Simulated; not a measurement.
# InP/GaAs: short-period superlattices, part 2 of 5

Wanted: band edges and complex bands along the stacking of InP/GaAs. The crystals are InP zinc blende(111) and GaAs zinc blende(111), on a common net of side 4.14 Å (-1.8 % and +1.8 % against typed lattice constants near PBE's). Layer spacings come from each crystal relaxed along the normal on that net, and the joins take the mean spacing. The stacks are then relaxed. The first steps treat the bulk crystals alone. r2SCAN has lattice constants of its own, so the true strain differs.

r2SCAN DFT, plane waves, PAW files (the session's first sound run).

So far, gap on path (eV): step 3 (band edges, strain -0.0176, crystal InP zinc blende(111)) 1.07.

## Step 4: Relaxing along the normal, strain 0.0182, crystal GaAs zinc blende(111)

System of this step: GaAs. It takes space group R3m (No. 160, trigonal). The conventional cell has a = 4.140 Å, b = 4.140 Å, c = 9.832 Å, α = 90.00°, β = 90.00°, γ = 120.00°. Ga has 4 As at 2.46 to 2.53 Å nearest. Nearest to As lie 4 Ga at 2.46 to 2.53 Å. Farther neighbours are not listed.

The crystal is held to the common net and relaxed along the normal.

Input file input.yaml:

```yaml
crystal:
  lattice:
    - [4.14, 0.0, 0.0]
    - [-2.07, 3.5853451717, 0.0]
    - [0.0, 0.0, 9.8321753694]
  atoms:
    - { symbol: Ga, position: [0.0, 0.0, 0.0] }
    - { symbol: As, position: [0.0, 0.0, 0.25] }
    - { symbol: Ga, position: [0.3333333333, 0.6666666667, 0.3333333333] }
    - { symbol: As, position: [0.3333333333, 0.6666666667, 0.5833333333] }
    - { symbol: Ga, position: [0.6666666667, 0.3333333333, 0.6666666667] }
    - { symbol: As, position: [0.6666666667, 0.3333333333, 0.9166666667] }
kpoints:
  mp_grid: { grid: [6, 6, 4] }
scf:
  occupations: { method: fixed }
  max_iter: 120
hamiltonian:
  xc: r2scan
output: {}
relax:
  f_tol: 0.01
  max_steps: 40
  cell: { fix: [a, b, angles] }
```

The run is started by

```console
$ dft run input.yaml --threads 4 --pin off --max-ram 8192MiB --backend cpu --events-out ev --progress --plain --runs-dir out
```

Numbers of over 12 decimals in the logs are rounded to 6 here.

The program printed:

```text
[...]
Crystal: 6 atoms, lattice volume = 145.942 Å³
Basis set: ecut = 500 eV, 3701 PW (Γ), exchange–correlation on 128×128×288 points (64 copies of the dense FFT grid, shifted against one another)
Bands: 51, of which v1, the nominal top of the filled ones, is band 42 counted from 1 (41 counted from 0)
Symmetry: 18 space group operations
[...]
k-points: 24 of 144 (time reversal used)
[...]
SCF iter   1: F=—  HF=-25967.061032 eV  |F-HF|=—  |Δ(HF+E_count)|=         —  Δρ=7.91e-3  dr2=3.36e-2  dr2_τ=1.01e-2  ethr=1.77e-3  ⟨swp⟩=4.8  Hψ=3742  notcnv=0  defer=146
[...]
SCF iter   8: F=-25967.078056 eV  HF=-25967.078056 eV  |F-HF|=4.00e-11  |Δ(HF+E_count)|=   5.70e-9  Δρ=1.28e-6  dr2=3.92e-9  dr2_τ=2.64e-11  ethr=1.19e-10  ⟨swp⟩=4.0  Hψ=4292  notcnv=0
SCF 1 converged in 8 iterations: F = -25967.078056 eV  dr2 = 3.92e-9
[...]
relax step   1: F+E_penalty+E_count = -25967.07805627 eV  Δ(F+E_penalty+E_count) = +0.000e0 eV  max|allowed force component| = 1.995e-1 eV/Å  Δτ_max = 0.0000 Å  P = -4.057 GPa  Ω = 145.942 Å³  fix = [a, b, alpha, beta, gamma]  reactions: a -5.347, b -5.347 GPa  (8 SCF iters, dr2 threshold 1.00e-7 eV, accepted)
Crystal: 6 atoms, lattice volume = 142.551 Å³
Basis set: ecut = 500 eV, 3641 PW (Γ), exchange–correlation on 128×128×288 points (64 copies of the dense FFT grid, shifted against one another)
[...]
SCF iter   7: F=-25967.095789 eV  HF=-25967.095789 eV  |F-HF|=1.28e-7  |Δ(HF+E_count)|=   3.41e-7  Δρ=7.73e-6  dr2=8.69e-8  dr2_τ=1.14e-9  ethr=7.14e-10  ⟨swp⟩=4.0  Hψ=4273  notcnv=0
SCF 2 converged in 7 iterations: F = -25967.095789 eV  dr2 = 8.69e-8
relax step   2: F+E_penalty+E_count = -25967.09578901 eV  Δ(F+E_penalty+E_count) = -1.773e-2 eV  max|allowed force component| = 7.303e-2 eV/Å  Δτ_max = 0.0270 Å  P = -2.783 GPa  Ω = 142.551 Å³  energy of the carried Pulay correction = +7.791e-4 eV  fix = [a, b, alpha, beta, gamma]  reactions: a -4.577, b -4.577 GPa  (7 SCF iters, dr2 threshold 6.00e-7 eV, accepted)
Crystal: 6 atoms, lattice volume = 143.631 Å³
Basis set: ecut = 500 eV, 3665 PW (Γ), exchange–correlation on 128×128×288 points (64 copies of the dense FFT grid, shifted against one another)
[...]
SCF iter   6: F=-25967.100119 eV  HF=-25967.100119 eV  |F-HF|=6.90e-9  |Δ(HF+E_count)|=   5.32e-7  Δρ=6.61e-6  dr2=6.15e-8  dr2_τ=1.12e-9  ethr=7.14e-10  ⟨swp⟩=4.0  Hψ=3985  notcnv=0
SCF 3 converged in 6 iterations: F = -25967.100119 eV  dr2 = 6.15e-8
relax step   3: F+E_penalty+E_count = -25967.10011942 eV  Δ(F+E_penalty+E_count) = -4.330e-3 eV  max|allowed force component| = 1.106e-3 eV/Å  Δτ_max = 0.0081 Å  P = -3.208 GPa  Ω = 143.631 Å³  energy of the carried Pulay correction = +5.289e-4 eV  fix = [a, b, alpha, beta, gamma]  reactions: a -4.832, b -4.832 GPa  (6 SCF iters, dr2 threshold 6.00e-7 eV, accepted)
[...]
SCF iter   6: F=-25967.099620 eV  HF=-25967.099620 eV  |F-HF|=1.46e-11  |Δ(HF+E_count)|=  3.57e-10  Δρ=2.05e-7  dr2=3.95e-11  dr2_τ=3.60e-13  ethr=1.00e-12  ⟨swp⟩=3.0  Hψ=4611  notcnv=0
SCF 4 converged in 6 iterations: F = -25967.099620 eV  dr2 = 3.95e-11
relax step   4: F+E_penalty+E_count = -25967.09961960 eV  Δ(F+E_penalty+E_count) = +4.998e-4 eV  max|allowed force component| = 1.127e-3 eV/Å  Δτ_max = 0.0000 Å  P = -3.211 GPa  Ω = 143.631 Å³  fix = [a, b, alpha, beta, gamma]  reactions: a -4.833, b -4.833 GPa  stress off target by 3.43e-2 GPa on what of the cell is left free  SCF on the basis re-selected at this cell (its energy is not comparable with the rows above)  (6 SCF iters)
[...]
SCF converged after 6 iterations
Free energy (F): -25967.099620 eV
[...]
Internal energy: -25967.099620 eV  (E = F + TS)
E sigma→0 (E₀):  -25967.099620 eV
Fermi energy:    7.311707 eV
[...]
--- Forces (eV/Å), atoms counted from 1 ---
  atom   1  Ga    -0.00000000    -0.00000000    -0.00112751
  atom   2  As     0.00000000     0.00000000     0.00112711
  atom   3  Ga     0.00000000    -0.00000000    -0.00112751
  atom   4  As    -0.00000000     0.00000000     0.00112711
  atom   5  Ga     0.00000000    -0.00000000    -0.00112751
  atom   6  As    -0.00000000     0.00000000     0.00112711
  max |Σ_I F_I| component: 1.20e-6 eV/Å
--- Stress (GPa, compression-positive) ---
       -4.833481       0.000000       0.000000
        0.000000      -4.833481       0.000000
        0.000000       0.000000       0.034283
  P = ⅓ Tr σ = -3.2109 GPa (-32.109 kbar)
--- Relaxed structure (3 steps of the walk, 3 accepted, 1 SCFs on fresh bases) ---
[...]
cell:  # Å, volume = 143.6312 Å³
    - [4.140000, 0, 0]
    - [-2.070000, 3.585345, 0]
    - [0, 0, 9.676479]
  atoms:
    - { symbol: Ga, position: [0, -1.947560480060405e-19, -0.00191904] }
    - { symbol: As, position: [0, 1.9475604800604054e-19, 0.251919] }
    - { symbol: Ga, position: [0.333333, 0.666667, 0.331414] }
    - { symbol: As, position: [0.333333, 0.666667, 0.585252] }
    - { symbol: Ga, position: [0.666667, 0.333333, 0.664748] }
    - { symbol: As, position: [0.666667, 0.333333, 0.918586] }
```

Wall time 29 s (4 threads of Arm Neoverse V1, shared host); peak memory 0.78 GiB.

Relaxation path:

| step | energy less that of the first step (eV) | largest force component (eV/Å) | pressure (GPa) | volume (Å³) |
| --- | --- | --- | --- | --- |
| 1 | 0.0000 | 0.1995 | -4.06 | 145.94 |
| 2 | -0.0177 | 0.0730 | -2.78 | 142.55 |
| 3 | -0.0221 | 0.0011 | -3.21 | 143.63 |
| 4* | -0.0216 | 0.0011 | -3.21 | 143.63 |

Relaxation steps marked * repeat the geometry before them on a plane-wave basis chosen anew for their cell, so energy and pressure can jump there.

Forces are held to the 18 operations that the run works with; a distortion that breaks them can't arise in this run.

| conventional cell, symmetrised | before | after | change |
| --- | --- | --- | --- |
| a (Å) | 4.140 | 4.140 | +0.0 % |
| b (Å) | 4.140 | 4.140 | +0.0 % |
| c (Å) | 9.832 | 9.676 | -1.6 % |
| volume (Å³/atom) | 24.32 | 23.94 | -1.6 % |

The atoms that moved most (Å, as changes of fractional coordinates times the final cell):

| atom | dx | dy | dz | length |
| --- | --- | --- | --- | --- |
| As6 | 0.000 | 0.000 | 0.019 | 0.019 |
| Ga1 | 0.000 | 0.000 | -0.019 | 0.019 |
| Ga3 | 0.000 | 0.000 | -0.019 | 0.019 |
| As4 | 0.000 | 0.000 | 0.019 | 0.019 |
| Ga5 | 0.000 | 0.000 | -0.019 | 0.019 |
| As2 | 0.000 | 0.000 | 0.019 | 0.019 |

The relaxed structure:

```xyz
6
Lattice="4.1400 0.0000 0.0000 -2.0700 3.5853 0.0000 0.0000 0.0000 9.6765" Properties=species:S:1:pos:R:3 pbc="T T T"
Ga    0.0000    0.0000   -0.0186
As    0.0000    0.0000    2.4377
Ga    0.0000    2.3902    3.2069
As    0.0000    2.3902    5.6632
Ga    2.0700    1.1951    6.4324
As    2.0700    1.1951    8.8887
```

This step gave:

```yaml
free_energy: -25967.0996 eV
fermi_energy: 7.312 eV
pressure: -3.211 GPa
```

The relaxation ends with a largest force component of 0.0011 eV/Å.

## Step 5: The bulk crystal and its band edges, strain 0.0182, crystal GaAs zinc blende(111)

The band edges of the next crystal.

Input file input.yaml:

```yaml
crystal:
  lattice:
    - [4.14, 0.0, 0.0]
    - [-2.07, 3.5853451717, 0.0]
    - [0.0, 0.0, 9.6764786734]
  atoms:
    - { symbol: Ga, position: [0.0, 0.0, -0.0019190369] }
    - { symbol: As, position: [0.0, 0.0, 0.2519190369] }
    - { symbol: Ga, position: [0.3333333333, 0.6666666667, 0.3314142964] }
    - { symbol: As, position: [0.3333333333, 0.6666666667, 0.5852523703] }
    - { symbol: Ga, position: [0.6666666667, 0.3333333333, 0.6647476297] }
    - { symbol: As, position: [0.6666666667, 0.3333333333, 0.9185857036] }
kpoints:
  mp_grid: { grid: [8, 8, 4] }
  band_path: { path: [VBM, CBM], npoints: 24 }
scf:
  occupations: { method: fixed }
  max_iter: 120
hamiltonian:
  xc: r2scan
output:
  eigenvalues: true
checkpoint:
  write: GaAs.run
  compress: false
  write_wavefunctions: false
```

The program printed:

```text
[...]
Crystal: 6 atoms, lattice volume = 143.631 Å³
Basis set: ecut = 500 eV, 3665 PW (Γ), exchange–correlation on 128×128×288 points (64 copies of the dense FFT grid, shifted against one another)
Bands: 51, of which v1, the nominal top of the filled ones, is band 42 counted from 1 (41 counted from 0)
Symmetry: 18 space group operations
[...]
k-points: 35 of 256 (time reversal used)
[...]
SCF iter   1: F=—  HF=-25967.103012 eV  |F-HF|=—  |Δ(HF+E_count)|=         —  Δρ=7.87e-3  dr2=3.31e-2  dr2_τ=1.05e-2  ethr=1.77e-3  ⟨swp⟩=4.8  Hψ=5476  notcnv=0  defer=219
[...]
SCF iter   8: F=-25967.121400 eV  HF=-25967.121400 eV  |F-HF|=3.09e-10  |Δ(HF+E_count)|=   8.42e-9  Δρ=1.24e-6  dr2=3.67e-9  dr2_τ=2.51e-11  ethr=1.19e-10  ⟨swp⟩=8.9  Hψ=7172  notcnv=0
SCF 1 converged in 8 iterations: F = -25967.121400 eV  dr2 = 3.67e-9
[...]
SCF converged after 8 iterations
Free energy (F): -25967.121400 eV
[...]
Internal energy: -25967.121400 eV  (E = F + TS)
E sigma→0 (E₀):  -25967.121400 eV
Fermi energy:    7.309437 eV
[...]
--- Band table (eV; the first three rows and the last of 35) ---
  k-point 0: bands = [... 38 lower, 6.0923, 7.0773, 7.0773, 7.3094, 7.7144, 8.1863, 8.1863, 11.0443, ... 5 higher]
  k-point 1: bands = [... 38 lower, 6.3551, 6.3551, 6.9559, 6.9559, 7.9995, 8.4594, 8.4642, 11.2267, ... 5 higher]
  k-point 2: bands = [... 38 lower, 6.6712, 6.6712, 6.6712, 6.6712, 7.9349, 8.6812, 8.6812, 11.6308, ... 5 higher]
  k-point 34: bands = [... 38 lower, 4.1494, 4.6661, 4.6661, 5.4065, 10.6729, 11.3568, 11.3568, 11.9173, ... 5 higher]
```

Wall time 52 s (4 threads); peak memory 0.82 GiB.

Numbers from this step:

| Quantity | Value |
| --- | --- |
| free energy | -25967.1214 eV |
| Fermi energy | 7.309 eV |
| gap on the k-mesh | 0.4050 eV |
| gap on path | 0.3893 eV, by band count; negative where bands overlap |
| edge places on path | 0, 0.04353 1/A along the path |

Electronic bands along the path, in eV, zero at the Fermi level (highest filled level under fixed occupations); v1 is the highest filled band, c1 the lowest empty one:

| point | v4 | v3 | v2 | v1 | c1 | c2 | c3 | c4 |
| --- | --- | --- | --- | --- | --- | --- | --- | --- |
| VBM | -1.18 | -0.43 | -0.25 | 0.02 | 0.57 | 0.94 | 0.94 | 3.74 |
| halfway | -1.19 | -0.29 | -0.24 | 0.01 | 0.45 | 0.89 | 0.89 | 3.74 |
| CBM | -1.22 | -0.23 | -0.23 | 0.00 | 0.41 | 0.88 | 0.88 | 3.73 |

The searched edges give 0.389 eV, against 0.405 eV on the mesh.

## Step 6: Relaxation, stack InP 6 / GaAs 6, atomic layers of each crystal 6×6

System of this step: InP (6) / GaAs (6). The cell holds 12 atoms: 3 P, 3 In, 3 As and 3 Ga. Its edges and angles: a = 4.140 Å, b = 4.140 Å, c = 19.958 Å, α = 90.0°, β = 90.0°, γ = 120.0°. Regions: 0: InP, 6 atoms (3 P and 3 In); 1: GaAs, 6 atoms (3 As and 3 Ga). The structure's axis is c.

The stack is relaxed at a fixed cell, since the spacings at the joins were only estimated. The total length stays as laid.

Input file input.yaml:

```yaml
crystal:
  lattice:
    - [4.14, 0.0, 0.0]
    - [-2.07, 3.5853451717, 0.0]
    - [0.0, 0.0, 19.9581503944]
  atoms:
    - { symbol: P, position: [0.0, 0.0, 0.0] }
    - { symbol: In, position: [0.3333333333, 0.6666666667, 0.043726996] }
    - { symbol: P, position: [0.3333333333, 0.6666666667, 0.1717205171] }
    - { symbol: In, position: [0.6666666667, 0.3333333333, 0.2154475131] }
    - { symbol: P, position: [0.6666666667, 0.3333333333, 0.3434410343] }
    - { symbol: In, position: [0.0, 0.0, 0.3871680303] }
    - { symbol: As, position: [0.0, 0.0, 0.5127000198] }
    - { symbol: Ga, position: [0.3333333333, 0.6666666667, 0.5512423781] }
    - { symbol: As, position: [0.3333333333, 0.6666666667, 0.674312836] }
    - { symbol: Ga, position: [0.6666666667, 0.3333333333, 0.7128551943] }
    - { symbol: As, position: [0.6666666667, 0.3333333333, 0.8359256522] }
    - { symbol: Ga, position: [0.0, 0.0, 0.8744680105] }
kpoints:
  mp_grid: { grid: [8, 8, 2] }
scf:
  occupations: { method: fixed }
  max_iter: 120
hamiltonian:
  xc: r2scan
output:
  eigenvalues: false
  forces: true
relax:
  f_tol: 0.02
  max_steps: 40
```

The program printed:

```text
settings of this run that can trade accuracy for cost: output.eigenvalues: false. Do not mix this run's numbers with those of runs without the same settings; the input reference describes each key
[...]
Crystal: 12 atoms, lattice volume = 296.245 Å³
Basis set: ecut = 500 eV, 7531 PW (Γ), exchange–correlation on 128×128×600 points (64 copies of the dense FFT grid, shifted against one another)
Bands: 83, of which v1, the nominal top of the filled ones, is band 69 counted from 1 (68 counted from 0)
Symmetry: 6 space group operations
[...]
k-points: 20 of 128 (time reversal used)
[...]
SCF iter   1: F=—  HF=-45082.170752 eV  |F-HF|=—  |Δ(HF+E_count)|=         —  Δρ=7.29e-3  dr2=8.76e-2  dr2_τ=4.39e-2  ethr=1.77e-3  ⟨swp⟩=5.5  Hψ=5514  notcnv=0  defer=210
[...]
SCF iter   6: F=-45082.210179 eV  HF=-45082.210177 eV  |F-HF|=2.01e-6  |Δ(HF+E_count)|=   2.84e-6  Δρ=4.48e-5  dr2=8.52e-6  dr2_τ=1.85e-7  ethr=7.25e-9  ⟨swp⟩=3.0  Hψ=7107  notcnv=0
SCF 1 converged in 6 iterations: F = -45082.210179 eV  dr2 = 8.52e-6
[...]
relax step   1: F+E_penalty+E_count = -45082.21017904 eV  Δ(F+E_penalty+E_count) = +0.000e0 eV  max|allowed force component| = 1.081e0 eV/Å  Δτ_max = 0.0000 Å  (6 SCF iters, dr2 threshold 1.00e-5 eV, accepted)
[...]
SCF iter   6: F=-45082.340572 eV  HF=-45082.340582 eV  |F-HF|=1.04e-5  |Δ(HF+E_count)|=   3.93e-5  Δρ=6.82e-5  dr2=2.08e-5  dr2_τ=2.62e-7  ethr=4.95e-8  ⟨swp⟩=4.2  Hψ=5660  notcnv=0
SCF 2 converged in 6 iterations: F = -45082.340572 eV  dr2 = 2.08e-5
relax step   2: F+E_penalty+E_count = -45082.34057166 eV  Δ(F+E_penalty+E_count) = -1.304e-1 eV  max|allowed force component| = 2.180e-1 eV/Å  Δτ_max = 0.1188 Å  (6 SCF iters, dr2 threshold 7.30e-5 eV, accepted)
SCF iter   1: F=—  HF=-45082.204221 eV  |F-HF|=—  |Δ(HF+E_count)|=         —  Δρ=4.05e-3  dr2=3.84e-2  dr2_τ=1.44e-1  ethr=3.29e-4  ⟨swp⟩=4.9  Hψ=3295  notcnv=0  defer=238
[...]
SCF iter   7: F=-45082.357229 eV  HF=-45082.357229 eV  |F-HF|=7.21e-7  |Δ(HF+E_count)|=   4.33e-7  Δρ=1.40e-5  dr2=1.06e-6  dr2_τ=1.96e-8  ethr=2.15e-9  ⟨swp⟩=4.8  Hψ=5801  notcnv=0
SCF 3 converged in 7 iterations: F = -45082.357229 eV  dr2 = 1.06e-6
relax step   3: F+E_penalty+E_count = -45082.35722855 eV  Δ(F+E_penalty+E_count) = -1.666e-2 eV  max|allowed force component| = 5.734e-2 eV/Å  Δτ_max = 0.0546 Å  (7 SCF iters, dr2 threshold 2.97e-6 eV, accepted)
SCF iter   1: F=—  HF=-45082.353756 eV  |F-HF|=—  |Δ(HF+E_count)|=         —  Δρ=6.50e-4  dr2=9.54e-4  dr2_τ=3.68e-3  ethr=7.26e-6  ⟨swp⟩=4.2  Hψ=2966  notcnv=0  defer=240
[...]
SCF iter   7: F=-45082.357958 eV  HF=-45082.357958 eV  |F-HF|=1.30e-8  |Δ(HF+E_count)|=   5.98e-9  Δρ=2.55e-6  dr2=3.47e-8  dr2_τ=5.80e-10  ethr=7.25e-11  ⟨swp⟩=4.5  Hψ=5623  notcnv=0
SCF 4 converged in 7 iterations: F = -45082.357958 eV  dr2 = 3.47e-8
relax step   4: F+E_penalty+E_count = -45082.35795794 eV  Δ(F+E_penalty+E_count) = -7.294e-4 eV  max|allowed force component| = 8.636e-3 eV/Å  Δτ_max = 0.0097 Å  (7 SCF iters, accepted)
[...]
SCF iter   2: F=-45082.357958 eV  HF=-45082.357958 eV  |F-HF|=1.78e-9  |Δ(HF+E_count)|=  1.75e-10  Δρ=1.42e-6  dr2=8.41e-9  dr2_τ=1.32e-10  ethr=2.51e-11  ⟨swp⟩=4.0  Hψ=4567  notcnv=0
SCF 5 converged in 2 iterations: F = -45082.357958 eV  dr2 = 8.41e-9
SCF converged after 2 iterations
Free energy (F): -45082.357958 eV
[...]
Internal energy: -45082.357958 eV  (E = F + TS)
E sigma→0 (E₀):  -45082.357958 eV
Fermi energy:    6.960141 eV
[...]
--- Forces (eV/Å), atoms counted from 1 ---
  atom   1  P      0.00000000    -0.00000000    -0.00354100
  atom   2  In     0.00000000     0.00000000     0.00435499
  atom   3  P      0.00000000    -0.00000000    -0.00517944
  atom   4  In     0.00000000     0.00000000     0.00196965
  atom   5  P      0.00000000    -0.00000000    -0.00127675
  atom   6  In     0.00000000     0.00000000    -0.00197978
  atom   7  As     0.00000000    -0.00000000     0.00252878
  atom   8  Ga     0.00000000     0.00000000    -0.00311521
  atom   9  As     0.00000000    -0.00000000     0.00298140
  atom  10  Ga     0.00000000     0.00000000     0.00861668
  atom  11  As     0.00000000    -0.00000000    -0.00841902
  atom  12  Ga     0.00000000     0.00000000     0.00305020
  max |Σ_I F_I| component: 9.50e-6 eV/Å
--- Relaxed structure (4 steps of the walk, 4 accepted, 0 SCFs on fresh bases) ---
  F+E_penalty+E_count = -45082.35795794 eV   max|allowed force component| = 8.636e-3 eV/Å
  atoms:
    - { symbol: P, position: [0, 0, -0.00351691] }
    - { symbol: In, position: [0.333333, 0.666667, 0.040141] }
    - { symbol: P, position: [0.333333, 0.666667, 0.168001] }
    - { symbol: In, position: [0.666667, 0.333333, 0.211860] }
    - { symbol: P, position: [0.666667, 0.333333, 0.339737] }
    - { symbol: In, position: [0, 0, 0.383653] }
    - { symbol: As, position: [0, 0, 0.516160] }
    - { symbol: Ga, position: [0.333333, 0.666667, 0.554758] }
    - { symbol: As, position: [0.333333, 0.666667, 0.677890] }
    - { symbol: Ga, position: [0.666667, 0.333333, 0.716448] }
    - { symbol: As, position: [0.666667, 0.333333, 0.839612] }
    - { symbol: Ga, position: [0, 0, 0.878266] }
[...]
```

Run time: 94 s. Hardware: 4 threads; peak memory 1.5 GiB.

The steps of the relaxation:

| step | energy less that of the first step (eV) | largest force component (eV/Å) |
| --- | --- | --- |
| 1 | 0.0000 | 1.0809 |
| 2 | -0.1304 | 0.2180 |
| 3 | -0.1470 | 0.0573 |
| 4 | -0.1478 | 0.0086 |

The run keeps the 6 symmetry operations that it works with, so distortions that break them were not tested.

The atoms that moved most (Å):

| atom | dx | dy | dz | length |
| --- | --- | --- | --- | --- |
| Ga12 | 0.000 | 0.000 | 0.076 | 0.076 |
| P3 | 0.000 | 0.000 | -0.074 | 0.074 |
| P5 | 0.000 | 0.000 | -0.074 | 0.074 |
| As11 | 0.000 | 0.000 | 0.074 | 0.074 |
| Ga10 | 0.000 | 0.000 | 0.072 | 0.072 |
| In4 | 0.000 | 0.000 | -0.072 | 0.072 |
| In2 | 0.000 | 0.000 | -0.072 | 0.072 |
| As9 | 0.000 | 0.000 | 0.071 | 0.071 |

This step gave:

```yaml
free_energy: -45082.3580 eV
fermi_energy: 6.960 eV
```

The largest force component on a free atom ends at 0.0086 eV/Å.

(Part 2 of 5 ends here.)

[Logs are printed without paths, hosts, clocks, repeated set-up lines and the standing remarks that a program may print on its own settings, such as how far it seeks lower states.]

[Hosts, paths, dates, database ids (printed as entryN), source tags and the programs' standing remarks are cut or masked in the printed files.]
